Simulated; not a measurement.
# Al20Ga7 (Ga on 26 % of the Al sites, one arrangement): core-level shifts, part 2 of 2

Wanted: how composition and neighbours shift and broaden the core lines of Al20Ga7 (Ga on 26 % of the Al sites, one arrangement).

DFT, PBEsol, plane-wave PAW, default files, scalar-relativistic.

So far. Step 3 (Valence states): The largest force component on a free atom is 0.002 eV/Å, so the atoms are at rest for these settings too. At the Fermi level the DOS is 8.97 states/eV a cell, and on the broadened curves Al 3p holds 38 % of the total there.

## 4. Core holes

XPS shifts tell sites apart. Each chosen atom gets a core hole in a self-consistent pass of its own.

Input file input.yaml:

```yaml
crystal:
  lattice:
    - [-0.0085375967, 6.0527723888, 6.0559643445]
    - [6.0369428252, -0.0078323929, 6.0552591406]
    - [6.0367880697, 6.0519124294, -0.0076776373]
  atoms:
    - { symbol: Al, position: [-0.0014682497, 0.0015075258, -0.000226061] }
    - { symbol: Ga, position: [0.004045215, 0.0047793663, 0.3294953405] }
    - { symbol: Al, position: [0.0005222641, 0.0008769087, 0.6675293567] }
    - { symbol: Al, position: [0.0005446881, 0.3332096031, -6.78822e-05] }
    - { symbol: Al, position: [-0.000652628, 0.3343664996, 0.3327464467] }
    - { symbol: Al, position: [-0.0012890317, 0.3314877382, 0.6697884515] }
    - { symbol: Al, position: [-0.0006651216, 0.66688857, 8.36108e-05] }
    - { symbol: Ga_h, position: [-0.0025638215, 0.6646774058, 0.3328736334] }
    - { symbol: Ga, position: [0.002569466, 0.6646141811, 0.6682915503] }
    - { symbol: Al, position: [0.334723386, 0.001267278, -0.002033864] }
    - { symbol: Al_h, position: [0.3343653739, -0.0011653669, 0.332790837] }
    - { symbol: Al, position: [0.3330153316, 0.0002668168, 0.6673352282] }
    - { symbol: Al, position: [0.3334798621, 0.3332094174, -0.0008815035] }
    - { symbol: Ga_h, position: [0.3325422066, 0.3316504098, 0.3356782183] }
    - { symbol: Al, position: [0.3351735698, 0.3310624517, 0.6679242237] }
    - { symbol: Ga, position: [0.3318809276, 0.6705368485, -0.0060427621] }
    - { symbol: Al_h, position: [0.3311942875, 0.6665207208, 0.3330922916] }
    - { symbol: Al, position: [0.3349810108, 0.6670906873, 0.6638638808] }
    - { symbol: Al, position: [0.6668231956, 0.0008009336, -0.0005687564] }
    - { symbol: Ga, position: [0.6659559408, -0.001433871, 0.3344996915] }
    - { symbol: Al, position: [0.6680314975, -0.0005167477, 0.6665396273] }
    - { symbol: Al, position: [0.6666744101, 0.3338268035, -0.0001567817] }
    - { symbol: Al, position: [0.6661393551, 0.3327572707, 0.334641274] }
    - { symbol: Al_h, position: [0.6670397581, 0.3336637982, 0.6663409838] }
    - { symbol: Ga_h, position: [0.6649887831, 0.6661876371, 0.0045111645] }
    - { symbol: Al, position: [0.6642869436, 0.665582556, 0.334624938] }
    - { symbol: Al, position: [0.6676613796, 0.6662845577, 0.6673268624] }
kpoints:
  mp_grid: { grid: [4, 4, 4] }
scf:
  occupations: { method: fermi_dirac, width: 0.08 }
  n_extra_bands: 27
hamiltonian:
  xc: pbesol
  pseudopotentials: { kind: paw }
output:
  forces: true
  core_levels:
    shells: { Al_h: "2p", Ga_h: "2p" }
    counted_from: fermi_level
    add_spin: false
```

Command:

```console
$ dft run input.yaml --threads 4 --pin off --max-ram 14336MiB --backend cpu --events-out ev --progress --plain --runs-dir out
```

Elapsed: 9 min, on 4 threads of Arm Neoverse V1, shared host; peak memory 2.1 GiB.

Each level is the free energy with the hole less that without it. The electron goes to the Fermi level, so the difference is a binding energy from E_F. The hole's nearest image is 8.5 Å away, and the holes carry no spin, so absolute levels are rough.

| atom | region | shell | level (eV) | shift (eV) | j lines (eV) | doubts |
| --- | --- | --- | --- | --- | --- | --- |
| Ga8 | - | 2p | 1120.42 | +0.01 | 1138.47 / 1111.40 | - |
| Al11 | - | 2p | 72.74 | +0.03 | 73.02 / 72.60 | - |
| Ga14 | - | 2p | 1120.43 | +0.01 | 1138.48 / 1111.40 | - |
| Al17 | - | 2p | 72.79 | +0.08 | 73.06 / 72.65 | - |
| Al24 | - | 2p | 72.71 | +0.00 | 72.98 / 72.57 | - |
| Ga25 | - | 2p | 1120.42 | +0.00 | 1138.47 / 1111.39 | - |

Levels of p, d and f shells are means over their two j lines, weighted by degeneracy; the splitting comes from the atom's own solve. Shifts count from the last listed atom of each element.

The Ga 2p3/2 lines of the listed atoms alone (other atoms of the cell aren't counted), as Gaussians 0.8 eV wide, no depth weighting. Intensity against Ga 2p3/2 level; read off at these points:

| Ga 2p3/2 level (eV) | intensity (%) |
| --- | --- |
| 1109.9 | 0.00613 |
| 1110.0 | 0.0215 |
| 1110.1 | 0.0689 |
| 1110.2 | 0.203 |
| 1110.3 | 0.547 |
| 1110.4 | 1.36 |
| 1110.5 | 3.08 |
| 1110.6 | 6.40 |
| 1110.7 | 12.2 |
| 1110.8 | 21.4 |
| 1110.9 | 34.4 |
| 1111.0 | 50.6 |
| 1111.1 | 68.3 |
| 1111.2 | 84.6 |
| 1111.3 | 96.0 |
| 1111.4 | 100.0 |
| 1111.5 | 95.5 |
| 1111.6 | 83.6 |
| 1111.7 | 67.1 |
| 1111.8 | 49.4 |
| 1111.9 | 33.4 |
| 1112.0 | 20.7 |
| 1112.1 | 11.7 |
| 1112.2 | 6.12 |
| 1112.3 | 2.92 |
| 1112.4 | 1.28 |
| 1112.5 | 0.513 |
| 1112.6 | 0.189 |
| 1112.7 | 0.0639 |
| 1112.8 | 0.0198 |
| 1112.9 | 0.00563 |

The Al 2p lines of the listed atoms alone (other atoms of the cell aren't counted), as Gaussians 0.8 eV wide, no depth weighting. Table of intensity by Al 2p level; read off at these points:

| Al 2p level (eV) | intensity (%) |
| --- | --- |
| 71.20 | 0.0158 |
| 71.40 | 0.150 |
| 71.60 | 1.01 |
| 71.80 | 4.81 |
| 72.00 | 16.4 |
| 72.20 | 40.4 |
| 72.40 | 72.2 |
| 72.60 | 95.9 |
| 72.72 | 100.0 |
| 72.80 | 97.8 |
| 73.00 | 78.9 |
| 73.20 | 51.1 |
| 73.40 | 26.3 |
| 73.60 | 10.4 |
| 73.80 | 3.06 |
| 74.00 | 0.658 |
| 74.20 | 0.102 |
| 74.40 | 0.0112 |

## 5. Z+1 stand-in on atom 11

System of this step: Al19Ga7Si. The cell holds 27 atoms: 19 Al, 7 Ga and 1 Si. Its edges and angles: a = 8.562 Å, b = 8.550 Å, c = 8.548 Å, α = 60.2°, β = 60.1°, γ = 60.0°. It derives from Al and Ga.

An atom with a screened core hole acts much like the next element, so swapping it gives a second estimate of the shift between sites.

input.yaml, as its differences from that of step 4:

```diff
@@ -13,12 +13,12 @@
     - { symbol: Al, position: [-0.0006651216, 0.66688857, 8.36108e-05] }
-    - { symbol: Ga_h, position: [-0.0025638215, 0.6646774058, 0.3328736334] }
+    - { symbol: Ga, position: [-0.0025638215, 0.6646774058, 0.3328736334] }
     - { symbol: Ga, position: [0.002569466, 0.6646141811, 0.6682915503] }
     - { symbol: Al, position: [0.334723386, 0.001267278, -0.002033864] }
-    - { symbol: Al_h, position: [0.3343653739, -0.0011653669, 0.332790837] }
+    - { symbol: Si, position: [0.3343653739, -0.0011653669, 0.332790837] }
     - { symbol: Al, position: [0.3330153316, 0.0002668168, 0.6673352282] }
     - { symbol: Al, position: [0.3334798621, 0.3332094174, -0.0008815035] }
-    - { symbol: Ga_h, position: [0.3325422066, 0.3316504098, 0.3356782183] }
+    - { symbol: Ga, position: [0.3325422066, 0.3316504098, 0.3356782183] }
     - { symbol: Al, position: [0.3351735698, 0.3310624517, 0.6679242237] }
     - { symbol: Ga, position: [0.3318809276, 0.6705368485, -0.0060427621] }
-    - { symbol: Al_h, position: [0.3311942875, 0.6665207208, 0.3330922916] }
+    - { symbol: Al, position: [0.3311942875, 0.6665207208, 0.3330922916] }
     - { symbol: Al, position: [0.3349810108, 0.6670906873, 0.6638638808] }
@@ -29,4 +29,4 @@
     - { symbol: Al, position: [0.6661393551, 0.3327572707, 0.334641274] }
-    - { symbol: Al_h, position: [0.6670397581, 0.3336637982, 0.6663409838] }
-    - { symbol: Ga_h, position: [0.6649887831, 0.6661876371, 0.0045111645] }
+    - { symbol: Al, position: [0.6670397581, 0.3336637982, 0.6663409838] }
+    - { symbol: Ga, position: [0.6649887831, 0.6661876371, 0.0045111645] }
     - { symbol: Al, position: [0.6642869436, 0.665582556, 0.334624938] }
@@ -43,5 +43,2 @@
   forces: true
-  core_levels:
-    shells: { Al_h: "2p", Ga_h: "2p" }
-    counted_from: fermi_level
-    add_spin: false
+  stress: true
```

The job ended after 51 s (4 threads; peak memory 2 GiB).

This step gave:

```
free energy             : -36789.9463 eV
energy at zero smearing : -36789.8617 eV
smearing term TS        : 0.1691 eV
Fermi energy            : 8.890 eV
pressure                : -0.3833 GPa
```

The largest force, 0.13 eV/Å, shows that the atoms would still move at this level, mesh and basis.

## 6. Z+1 stand-in on atom 24

System of this step: Al19Ga7Si. The cell holds 27 atoms: 19 Al, 7 Ga and 1 Si. Its edges and angles: a = 8.562 Å, b = 8.550 Å, c = 8.548 Å, α = 60.2°, β = 60.1°, γ = 60.0°. It derives from Al and Ga.

The same swap on atom 24.

input.yaml, as its differences from that of step 5:

```diff
@@ -16,3 +16,3 @@
     - { symbol: Al, position: [0.334723386, 0.001267278, -0.002033864] }
-    - { symbol: Si, position: [0.3343653739, -0.0011653669, 0.332790837] }
+    - { symbol: Al, position: [0.3343653739, -0.0011653669, 0.332790837] }
     - { symbol: Al, position: [0.3330153316, 0.0002668168, 0.6673352282] }
@@ -29,3 +29,3 @@
     - { symbol: Al, position: [0.6661393551, 0.3327572707, 0.334641274] }
-    - { symbol: Al, position: [0.6670397581, 0.3336637982, 0.6663409838] }
+    - { symbol: Si, position: [0.6670397581, 0.3336637982, 0.6663409838] }
     - { symbol: Ga, position: [0.6649887831, 0.6661876371, 0.0045111645] }
```

The job ended after 48 s (4 threads; peak memory 2 GiB; 3.2 min of CPU time).

Numbers from this step:

```yaml
free_energy: -36789.9681 eV
energy_at_zero_smearing: -36789.8859 eV
smearing_term_ts: 0.1645 eV
fermi_energy: 8.895 eV
pressure: -0.4315 GPa
```

The run ends at a pressure of -0.43 GPa, with forces up to 0.11 eV/Å.

## 7. Outcome

```json
{
 "shift of Al11 against Al24": "+0.02 eV by Z+1, +0.03 eV by core holes",
 "spread of the Ga level over the listed sites": "0.01 eV",
 "spread of the Al level over the listed sites": "0.08 eV",
 "strongest listed peak within 13 eV of the zero, at 1486.7 eV": "0.7 eV binding, led by Al 3s",
 "strongest listed peak within 13 eV of the zero, at 21.2 eV": "0.8 eV binding, led by Ga 4p"
}
```

Over the listed sites the core levels spread as follows: Ga 0.01 eV and Al 0.08 eV. At 21.2 eV the valence spectrum has its highest listed peaks within 10.8 eV at 0.3 eV (mixed, Ga 4p leading), 0.8 eV (mixed, Ga 4p leading), 1.7 eV (mixed, Ga 4p leading), 2.6 eV (mixed, Ga 4p leading) and 3.0 eV (mixed, Ga 4p leading). At 1486.7 eV the valence spectrum has its highest listed peaks within 13 eV at 0.3 eV (mixed, Al 3s leading), 0.7 eV (mixed, Al 3s leading), 1.7 eV (mixed, Al 3s leading), 2.6 eV (mixed, Al 3s leading) and 3.1 eV (mixed, Al 3s leading), and the deeper Ga 3d line at 14.8 eV is higher still (without the spin–orbit splitting that a measurement shows). The shell named is the one with most of the intensity, cross sections included, not always the one with most states there. In the main run, from 1486.7 eV towards hard X-rays the Ga 4s share grows by 32 points, as its cross section falls more slowly with photon energy than those of the shells it gains on. Semilocal functionals put filled localised shells such as Ga 3d too near the top of the filled states. Shifts mix charge transfer, volume and screening, so their sign doesn't give the direction of charge flow by itself.

[Logs are printed without paths, hosts, clocks, repeated set-up lines and the standing remarks that a program may print on its own settings, such as how far it seeks lower states.]

[Hosts, paths, dates, database ids (printed as entryN), source tags and the programs' standing remarks are cut or masked in the printed files.]

[Maps of the electrostatic potential energy from the program leave out the sawtooth potential of an applied field or a dipole correction, so their vacuum need not be flat; work functions include it.]
